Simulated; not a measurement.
## What other settings do to the phonons of Cu2IF (built on the sites of a database entry of CuI)

Wanted: the effect of changed and faulty phonon settings on Cu2IF (built on the sites of a database entry of CuI).

Calculated with an electronic-structure code; DFT PBEsol, scalar-relativistic, plane waves, PAW.

The structure was built from a prototype and need not be the compound's stable phase.

**1. The starting structure**

Symmetry: Amm2, No. 38, orthorhombic system. The conventional cell has a = 4.267 Å, b = 5.157 Å, c = 6.564 Å, α = 90.00°, β = 90.00°, γ = 90.00°. Cu has 2 F at 2.26 Å and 2 Cu at 2.47 Å and 3 I at 2.65 Å nearest. Nearest to Cu lie 1 F at 2.00 Å and 2 Cu at 2.47 Å and 2 I at 2.56 Å. Nearest to I lie 5 Cu at 2.56 to 2.65 Å. Nearest to F lie 3 Cu at 2.00 to 2.26 Å. Farther neighbours and most contacts between anions are not listed.

**2. Zone-centre response**

The cell comes from relaxations at this level that are not shown. The zone centre is the only wavevector solved here; it holds the modes that light can see, as far as symmetry allows. The response to a homogeneous field gives the Born charges and the dielectric tensor.

input.yaml reads:

```yaml
crystal:
  lattice:
    - [2.5783098315, -3.2819250797, 0.0]
    - [2.5783098315, 3.2819250797, 0.0]
    - [0.0, 0.0, 4.2670390829]
  atoms:
    - { symbol: Cu, position: [0.3804198733, 0.6195801267, 0.75] }
    - { symbol: Cu, position: [0.5697015661, 0.4302984339, 0.25] }
    - { symbol: I, position: [0.7843298034, 0.2156701966, 0.75] }
    - { symbol: F, position: [0.2655487573, 0.7344512427, 0.25] }
kpoints:
  mp_grid: { grid: [8, 8, 8] }
hamiltonian:
  xc: pbesol
scf:
  occupations: { method: fixed }
output:
  eigenvalues: true
phonons:
  method: dfpt
  dielectric: true
  rigid_motions: translations
```

Command:

```
> dft run input.yaml --threads 8 --pin off --max-ram 14336MiB --backend cpu --events-out ev --progress --plain --runs-dir out
```

Numbers of over 12 decimals in the logs are rounded to 6 here.

What it wrote:

```text
Engine: dft, aarch64-unknown-linux-gnu
Pseudopotentials: kind: paw
Pseudopotential: Cu, paw, valence charge 19, recommended cutoff 420 eV (normal), Cu.paw
Pseudopotential: I, paw, valence charge 17, recommended cutoff 420 eV (normal), I.paw
Pseudopotential: F, paw, valence charge 7, recommended cutoff 420 eV (normal), F.paw
Functional definition: PBEsol
  exchange = pbesol_x
  correlation = pbesol_c
Crystal: 4 atoms, lattice volume = 72.214 Å³
Basis set: ecut = 420 eV, 1377 PW (Γ), exchange–correlation on 60×60×60 points (8 copies of the dense FFT grid, shifted against one another)
Bands: 38, of which v1, the nominal top of the filled ones, is band 31 counted from 1 (30 counted from 0)
Symmetry: 4 space group operations
k-points: 260 of 512 (irreducible under 1 space group operation, time reversal used)
Non-local potential: Cu, projectors of the file, l = 0: 3, l = 1: 2, l = 2: 3, l = 3: 1
Non-local potential: I, projectors of the file, l = 0: 2, l = 1: 2, l = 2: 2, l = 3: 2
Non-local potential: F, projectors of the file, l = 0: 2, l = 1: 2, l = 2: 1
PAW form: soft (Blöchl's): semilocal exchange-correlation on the pseudo side does not see the compensation charge
PAW frozen core: Cu, regenerated for the run's functional, and the local potential with it (the file was generated under x = pbe(κ = 0.804, μ = 0.219515), c = pbe(β = 0.066725))
PAW frozen core: I, regenerated for the run's functional, and the local potential with it (the file was generated under x = pbe(κ = 0.804, μ = 0.219515), c = pbe(β = 0.066725))
PAW frozen core: F, regenerated for the run's functional, and the local potential with it (the file was generated under x = pbe(κ = 0.804, μ = 0.219515), c = pbe(β = 0.066725))
PAW one-centre angular grid: Cu, 590 points (default); XC on 64 Gauss nodes
PAW one-centre angular grid: I, 590 points (default); XC on 64 Gauss nodes
PAW one-centre angular grid: F, 110 points (default); XC on 64 Gauss nodes
Initial density: superposition of atomic densities (neutral atoms: chi_scale 0, normalization atom), corrected by the library's trained network
Initial wavefunctions: pseudopotential atomic-orbital guess
Functional: x = pbesol(κ = 0.804, μ = 0.123457), c = pbesol(β = 0.046)
SCF iter   1: F=—  HF=-21409.165578 eV  |F-HF|=—  |Δ(HF+E_count)|=         —  Δρ=1.47e-2  dr2=9.33e-2  ethr=1.77e-3  ⟨swp⟩=5.0  Hψ=34896  notcnv=0  defer=1289
preconditioner: auto → Resta (q_TF=auto, 2.660 Å⁻¹)  ε∞=7.4  [insulator: Δε(μ)=0.444 eV  Ē_g=10.372 eV  n_scr=22 (ndim 8)  ℏωp=26.2 eV  f_vac=0.125  ε∞_Penn≈7.4]
SCF iter   2: F=—  HF=-21409.150107 eV  |F-HF|=—  |Δ(HF+E_count)|=   1.55e-2  Δρ=7.35e-3  dr2=2.47e-2  ethr=1.50e-4  ⟨swp⟩=2.0  Hψ=19964  notcnv=0  defer=1297
SCF iter   3: F=—  HF=-21409.142776 eV  |F-HF|=—  |Δ(HF+E_count)|=   7.33e-3  Δρ=3.08e-3  dr2=5.54e-3  ethr=3.98e-5  ⟨swp⟩=2.0  Hψ=17650  notcnv=0  defer=1299
SCF iter   4: F=—  HF=-21409.141989 eV  |F-HF|=—  |Δ(HF+E_count)|=   7.87e-4  Δρ=1.10e-3  dr2=1.15e-3  ethr=8.94e-6  ⟨swp⟩=2.0  Hψ=12171  notcnv=0  defer=1300
SCF iter   5: F=—  HF=-21409.141925 eV  |F-HF|=—  |Δ(HF+E_count)|=   6.36e-5  Δρ=7.97e-4  dr2=3.18e-4  ethr=1.85e-6  ⟨swp⟩=2.0  Hψ=14294  notcnv=0  defer=1300
SCF iter   6: F=—  HF=-21409.141890 eV  |F-HF|=—  |Δ(HF+E_count)|=   3.50e-5  Δρ=3.80e-4  dr2=1.05e-4  ethr=5.13e-7  ⟨swp⟩=2.0  Hψ=17183  notcnv=0  defer=1292
SCF iter   7: F=—  HF=-21409.141918 eV  |F-HF|=—  |Δ(HF+E_count)|=   2.76e-5  Δρ=1.34e-4  dr2=1.54e-5  ethr=1.70e-7  ⟨swp⟩=2.4  Hψ=13283  notcnv=0  defer=1243
SCF iter   8: F=—  HF=-21409.141923 eV  |F-HF|=—  |Δ(HF+E_count)|=   5.28e-6  Δρ=5.08e-5  dr2=2.42e-6  ethr=2.48e-8  ⟨swp⟩=2.0  Hψ=13404  notcnv=0  defer=1211
SCF iter   9: F=—  HF=-21409.141916 eV  |F-HF|=—  |Δ(HF+E_count)|=   7.14e-6  Δρ=1.13e-5  dr2=1.59e-7  ethr=3.91e-9  ⟨swp⟩=2.0  Hψ=13790  notcnv=0  defer=1202
SCF iter  10: F=—  HF=-21409.141916 eV  |F-HF|=—  |Δ(HF+E_count)|=   1.06e-7  Δρ=8.15e-6  dr2=4.35e-8  ethr=2.57e-10  ⟨swp⟩=2.0  Hψ=13615  notcnv=0  defer=1202
[...]
SCF iter  12: F=—  HF=-21409.141916 eV  |F-HF|=—  |Δ(HF+E_count)|=  4.80e-10  Δρ=1.30e-6  dr2=9.10e-10  ethr=1.35e-11  ⟨swp⟩=2.0  Hψ=14034  notcnv=0  defer=1199
SCF iter  13: F=—  HF=-21409.141916 eV  |F-HF|=—  |Δ(HF+E_count)|=  1.86e-10  Δρ=4.37e-7  dr2=1.22e-10  ethr=1.47e-12  ⟨swp⟩=2.0  Hψ=12858  notcnv=0  defer=1200
SCF iter  14: F=-21409.141916 eV  HF=-21409.141916 eV  |F-HF|=1.09e-11  |Δ(HF+E_count)|=  4.00e-11  Δρ=1.58e-7  dr2=1.22e-11  ethr=1.00e-12  ⟨swp⟩=13.8  Hψ=64186  notcnv=0
SCF 1 converged in 14 iterations: F = -21409.141916 eV  dr2 = 1.22e-11
  greatest PAW one-centre occupation: 1.000 electrons in one spin orbital (limit 2), on the Cu atom at site 0 (counted from 0), in its partial waves of l = 0
NSCF: frozen V_eff on 2 k-points
DFPT response loops at Γ: preconditioner auto → Resta (q_TF=auto, 2.660 Å⁻¹)  ε∞=10.8 (no band partly filled); β = 1.00, the filter's whole step (`scf.mixing.beta` (0.50) is not read by the response loops at its default; to damp them type it under 1.00, their step now; it binds the ground state too); Broyden in place of MSR1
── the response to a field inside a basis, on 10×10×10 k-points: an SCF that follows is theirs, and a resumed run solves both again ──
Bands: 32, of which v1, the nominal top of the filled ones, is band 31 counted from 1 (30 counted from 0)
k-points: 150 of 1000 (time reversal used)
Initial density: handed on by an earlier stage of this run
Initial wavefunctions: pseudopotential atomic-orbital guess (no wavefunctions were taken with the density)
Eigensolver: Dense (150 Hₖ)
SCF iter   1: F=—  HF=-21409.130576 eV  |F-HF|=—  |Δ(HF+E_count)|=         —  Δρ=3.60e-4  dr2=2.09e-5  ethr=1.00e-1
preconditioner: auto → Resta (q_TF=auto, 2.660 Å⁻¹)  ε∞=15.5  [insulator: Δε(μ)=0.759 eV  Ē_g=6.878 eV  n_scr=22 (ndim 8)  ℏωp=26.2 eV  f_vac=0.117  ε∞_Penn≈15.5]
SCF iter   2: F=—  HF=-21409.130581 eV  |F-HF|=—  |Δ(HF+E_count)|=   4.97e-6  Δρ=3.56e-4  dr2=5.66e-5  ethr=3.36e-8
SCF iter   3: F=—  HF=-21409.130582 eV  |F-HF|=—  |Δ(HF+E_count)|=   1.92e-7  Δρ=1.67e-4  dr2=6.92e-6  ethr=3.36e-8
SCF iter   4: F=—  HF=-21409.130576 eV  |F-HF|=—  |Δ(HF+E_count)|=   6.01e-6  Δρ=4.51e-5  dr2=8.99e-7  ethr=1.12e-8
SCF iter   5: F=—  HF=-21409.130576 eV  |F-HF|=—  |Δ(HF+E_count)|=   1.01e-7  Δρ=1.78e-5  dr2=8.54e-8  ethr=1.45e-9
SCF iter   6: F=—  HF=-21409.130576 eV  |F-HF|=—  |Δ(HF+E_count)|=   2.54e-7  Δρ=2.81e-5  dr2=3.35e-7  ethr=1.38e-10  recentre
SCF iter   7: F=-21409.130576 eV  HF=-21409.130576 eV  |F-HF|=1.04e-8  |Δ(HF+E_count)|=   6.54e-8  Δρ=6.43e-6  dr2=1.88e-8  ethr=1.38e-10
SCF 1 converged in 7 iterations: F = -21409.130576 eV  dr2 = 1.88e-8
DFPT response loops at Γ: preconditioner auto → Resta (q_TF=auto, 2.660 Å⁻¹)  ε∞=8.9 (no band partly filled); β = 1.00, the filter's whole step (`scf.mixing.beta` (0.50) is not read by the response loops at its default; to damp them type it under 1.00, their step now; it binds the ground state too); Broyden in place of MSR1
WARN: field response: ε∞ stands inside a basis, on 10×10×10 points; the force constants stand on the 8×8×8 k-mesh, whose period is 12.57 times the interband length at k = (0.0000, 0.0000, 0.0000), direct gap 0.731 eV, under 14: take them and everything formed from them as unconverged, and compare with a denser kpoints.mp_grid
SCF converged after 14 iterations
Free energy (F): -21409.141916 eV
Harris-Foulkes:  -21409.141916 eV  (|F-HF|=1.09e-11)
Internal energy: -21409.141916 eV  (E = F + TS)
E sigma→0 (E₀):  -21409.141916 eV
Fermi energy:    9.558664 eV
--- Per-component energies (eV) ---
  E_band       = -1295.371698
  E_kinetic    = 996.666068
  E_local      = -13085.473852  (includes V_loc(G=0)·N_el)
  E_nonlocal   = 798.083954
  E_hartree    = 5939.262152
  E_xc         = -379.326068
  E_vxc        = -454.720866  (∫ρ·V_xc dr)
  E_paw        = -8208.220668  (= ΣΔE_a)
  E_vpaw       = -1428.454124  (= ΣTr[D̂ρ^β])
  E_aug_tail   = 0.002730  (compensation charges beyond the density's cutoff)
  E_ewald      = -7471.003221
  E_core_change = 0.866989  (= ΣΔE_core)
  E_smearing   = -0.000000  (= −TS)
  E_closure    = -0.000000  (closes the sum)
  Σ components = -21409.141916   (vs F -21409.141916, Δ=0.00e0)
--- Band table (eV; the first three rows and the last of 260) ---
  k-point 0: bands = [... 27 lower, 8.2034, 8.6380, 8.9841, 9.3434, 10.0749, 12.1705, 13.0061, 16.0713, ... 3 higher]
  k-point 1: bands = [... 27 lower, 8.2157, 8.6120, 8.8038, 9.2899, 10.3485, 12.7193, 13.1492, 16.1794, ... 3 higher]
  k-point 2: bands = [... 27 lower, 8.2700, 8.5427, 8.5770, 9.1469, 10.9488, 13.5720, 13.8845, 16.0779, ... 3 higher]
  k-point 259: bands = [... 27 lower, 8.2081, 8.4595, 8.4965, 8.5960, 12.1482, 12.2030, 14.4329, 17.1697, ... 3 higher]
--- Phonons (Γ-DFPT): 12 representative perturbations + reference, on 260 of 512 k-points (Σ response iterations 45) ---
  k mesh reduced under 1 symmetry operation, with k and −k counted as one. Each operation leaves every solved perturbation unchanged. A smaller set is not considered because the run solves the response to a homogeneous field
  ASR residual: 9.310e-5 → 0.000e0 eV/Å²; symmetrization residual: 7.782e-6 eV/Å²
  ASR residual per site (eV/Å²): 9.31e-5 3.64e-5 3.76e-5 4.00e-5
  Γ frequencies (cm⁻¹): 0.00 0.00 0.00 31.08 34.49 86.96 116.55 118.99 133.14 152.42 208.69 306.10
  ε∞ (high-frequency dielectric tensor):
        7.003789     0.000000    -0.000000
        0.000000     6.692107     0.000000
       -0.000000     0.000000     6.811387
  ε⁰ (static dielectric tensor: ions relaxed, cell fixed):
       25.388156    -0.000000     0.000000
       -0.000000     8.485690    -0.000000
        0.000000    -0.000000   151.694993
  ε⁰ − ε∞ (ionic part):
       18.384367    -0.000000     0.000000
       -0.000000     1.793583    -0.000000
        0.000000    -0.000000   144.883605
  softest optical mode at Γ: 31.08 cm⁻¹; the repairs (sum rule, projections) moved no ω² at Γ by more than (1.38 cm⁻¹)²
  Born effective charges Z* (e; rows j = field, columns β = displacement):
    site 0:
         1.32202   -0.00000   -0.00000
        -0.00000    1.03381    0.00000
        -0.00000    0.00000    1.48835
    site 1:
         0.57641    0.00000   -0.00000
         0.00000    1.15429    0.00000
        -0.00000    0.00000    0.83749
    site 2:
        -0.59577   -0.00000    0.00000
        -0.00000   -0.80145   -0.00000
         0.00000   -0.00000   -0.43572
    site 3:
        -1.30266    0.00000    0.00000
         0.00000   -1.38665    0.00000
         0.00000    0.00000   -1.89011
  Z* charge neutrality: 1.796e-3 e pre-enforcement
  solved inside a basis spanned on kpoints, on 10×10×10 k-points, its susceptibility summed on 12×12×12: ε∞ is read to err by 2.9e-2, Z* by 2.2e-2 e (field_mesh: kpoints solves on kpoints); Z* is corrected for what the basis lacks
  optical modes at Γ without the LO–TO term, one row a degenerate level:
      ω (cm⁻¹)  modes    IR ((D/Å)²/amu)
         31.08      1             4.7146
         34.49      1             0.3565
         86.96      1             2.4011
        116.55      1             0.1539
        118.99      1             0.2863
        133.14      1             0.1770
        152.42      1             0.1227
        208.69      1             0.5632
        306.10      1             2.8603
  optical modes at Γ + LO–TO along q̂ = [1.0000, 0.0000, 0.0000]:
      ω (cm⁻¹)  modes    IR ((D/Å)²/amu)
         31.08      1             4.7146
         41.64      1             0.0441
        116.55      1             0.1539
        118.99      1             0.2863
        132.93      1             1.9536
        133.14      1             0.1770
        157.24      1             0.8826
        208.69      1             0.5632
        306.10      1             2.8603
  optical modes at Γ + LO–TO along q̂ = [0.0000, 1.0000, 0.0000]:
      ω (cm⁻¹)  modes    IR ((D/Å)²/amu)
         31.08      1             4.7146
[...]
152.42      1             0.1227
        208.69      1             0.5632
        326.51      1             2.9834
  optical modes at Γ + LO–TO along q̂ = [0.0000, 0.0000, 1.0000]:
      ω (cm⁻¹)  modes    IR ((D/Å)²/amu)
         34.49      1             0.3565
         86.96      1             2.4011
        112.25      1             0.2735
        118.99      1             0.2863
        133.14      1             0.1770
        145.02      1             3.4103
        152.42      1             0.1227
        219.14      1             1.7479
        306.10      1             2.8603
```

Wall time 3.4 min (8 threads of Arm Neoverse V2, shared host); peak memory 3.1 GiB.

In the SCF lines HF is the Harris–Foulkes energy and dr2 the Hartree energy of the density residual, in eV; the loop may stop once dr2 is under the threshold and the program's other checks hold. Hψ counts applications of the Hamiltonian.

This step gave:

| Quantity | Value |
| --- | --- |
| gap on the k-mesh | 0.5162 eV |
| volume per atom | 18.05 Å³ |
| sum-rule residual before enforcement | 9.31e-5 eV/Å² |
| miss of the charge sum rule | 0.001796 e |
| estimated error of the dielectric tensor | 0.02915 |
| estimated error of the Born charges | 0.02175 e |
| point group | mm2 |
| highest optical mode at the zone centre (no LO-TO term) | 306.1 cm⁻¹ |
| lowest optical zone-centre mode | 31.08 cm⁻¹ |
| mean high-frequency dielectric constant | 6.836 |
| largest Born charge (third of the trace) | -1.526 e |
| mean static dielectric constant | 61.86 |
| top of the zone-centre spectrum with the field | 326.5 cm⁻¹ |

Without the LO-TO term. Patterns of degenerate modes are one choice out of their space. Modes at Γ, with each element's share of the kinetic energy:

```tsv
mode	frequency (cm⁻¹)	symmetry	Cu %	I %	F %
1	0.0	acoustic	47	46	7
2	0.0	acoustic	47	46	7
3	0.0	acoustic	47	46	7
4	31.1	B1	36	9	55
5	34.5	B2	80	13	7
6	87.0	B2	50	3	47
7	116.5	B1	43	33	24
8	119.0	A1	93	3	3
9	133.1	A1	43	50	7
10	152.4	B2	23	37	39
11	208.7	B1	75	11	14
12	306.1	A1	17	0	83
```

Displacements in mode 4 (31.1 cm⁻¹), the largest set to 1:
```
Cu1  0.00  0.00 -0.27
Cu2  0.00  0.00 -0.34
I3   0.00  0.00  0.16
F4   0.00  0.00  1.00
```

Displacements in mode 12 (306.1 cm⁻¹), the largest set to 1:
```
Cu1  0.00 -0.02  0.00
Cu2  0.00 -0.25  0.00
I3   0.00 -0.01  0.00
F4   0.00  1.00  0.00
```

Before it was imposed, the acoustic sum rule was missed by 9.3e-5 eV/Å² and the charge sum rule by 0.0018 e. Small misses are needed for a sound result but don't prove that mesh and cutoff are converged. The lowest optical mode is real, 31.1 cm⁻¹.

The log warns of the k mesh: “the force constants stand on the 8×8×8 k-mesh, whose period is 12.57 times the interband length at k = (0.0000, 0.0000, 0.0000), direct gap 0.731 eV, under 14: take them and everything formed from them as unconverged”.

**3. Test: Raman on, field off**

The change under test: Raman on, field off. Against the base run the input also has a cap on SCF iterations.

Edit input.yaml of step 2 so:

```diff
@@ -16,2 +16,3 @@
   occupations: { method: fixed }
+  max_iter: 60
 output:
@@ -20,3 +21,3 @@
   method: dfpt
-  dielectric: true
-  rigid_motions: translations
+  dielectric: false
+  raman: true
```

What it wrote:

```text
Error: invalid value for `phonons.raman`: set without dielectric: true under method: dfpt — Raman tensors are formed of the response to a field; remove raman, or set dielectric: true
```

Run time: 0.02 s. Hardware: 8 threads; peak memory 0.031 GiB.

The program refused the input before any cycle.

The program's message: “Error: invalid value for `phonons.raman`: set without dielectric: true under method: dfpt — Raman tensors are formed of the response to a field; remove raman, or set dielectric: true”

The fault put into the input: Raman tensors without the field response.

[end of part 1 of 2]

[Logs are printed without paths, hosts, clocks, repeated set-up lines and the standing remarks that a program may print on its own settings, such as how far it seeks lower states.]

[Hosts, paths, dates, database ids (printed as entryN), source tags and the programs' standing remarks are cut or masked in the printed files.]
